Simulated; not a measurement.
Computed results, one entry a study.

```
! title: Fe(100) / 3.5 Å vacuum / Fe(100) under bias
! method: plane-wave DFT, PBE, PAW files, collinear spin; density and current solved under bias between two reservoirs (Landauer), atoms on ideal sites
! program: unnamed code
! settings of one run: cutoff 420 eV, 7×7×1 k-mesh, Fermi-Dirac occupations, smearing width 0.1 eV, left face Fe(100), right face Fe(100), gap 3.5 A, plane to plane, alignment parallel, starting moments on Fe, summing to 102 μB
! cost: 2 runs, 1.9 h in all on 4 threads of Arm Neoverse V2, shared host (the runs of this entry)
! notes: The run is spin-polarised, with a total moment of 80.38 μB a cell (absolute 84.41). The program’s warnings: xc potential rough in thin density. On every other k-point the current differs by up to 4.8 % (at 0.2 V), a sign, though no proof, that the mesh serves. One magnetic start was tried for each arrangement, and the two spins conduct in parallel without mixing.
! conductance at 0 V: 2.6e14 S/m²
! current density at 0.2 V: 5.01e13 A/m²
! current density at 0.5 V: 1.22e14 A/m²
! current density at 1 V: 2.46e14 A/m²
! voltage drop at 1 V: 0.875 V
CELL_PARAMETERS angstrom
2.86650 0.00000 0.00000
0.00000 2.86650 0.00000
0.00000 0.00000 63.36400
ATOMIC_POSITIONS crystal
Fe 0.00000 0.00000 0.11047
Fe 0.50000 0.50000 0.13309
Fe 0.00000 0.00000 0.15571
Fe 0.50000 0.50000 0.17833
Fe 0.00000 0.00000 0.20095
Fe 0.50000 0.50000 0.22357
Fe 0.00000 0.00000 0.24619
Fe 0.50000 0.50000 0.26881
Fe 0.00000 0.00000 0.29143
Fe 0.50000 0.50000 0.31405
Fe 0.00000 0.00000 0.33667
Fe 0.50000 0.50000 0.35929
Fe 0.00000 0.00000 0.38190
Fe 0.50000 0.50000 0.40452
Fe 0.00000 0.00000 0.42714
Fe 0.50000 0.50000 0.44976
Fe 0.00000 0.00000 0.47238
Fe 0.00000 0.00000 0.52762
Fe 0.50000 0.50000 0.55024
Fe 0.00000 0.00000 0.57286
Fe 0.50000 0.50000 0.59548
Fe 0.00000 0.00000 0.61810
Fe 0.50000 0.50000 0.64071
Fe 0.00000 0.00000 0.66333
Fe 0.50000 0.50000 0.68595
Fe 0.00000 0.00000 0.70857
Fe 0.50000 0.50000 0.73119
Fe 0.00000 0.00000 0.75381
Fe 0.50000 0.50000 0.77643
Fe 0.00000 0.00000 0.79905
Fe 0.50000 0.50000 0.82167
Fe 0.00000 0.00000 0.84429
Fe 0.50000 0.50000 0.86691
Fe 0.00000 0.00000 0.88953
```

[Logs are printed without paths, hosts, clocks, repeated set-up lines and the standing remarks that a program may print on its own settings, such as how far it seeks lower states.]

[Hosts, paths, dates, database ids (printed as entryN), source tags and the programs' standing remarks are cut or masked in the printed files.]
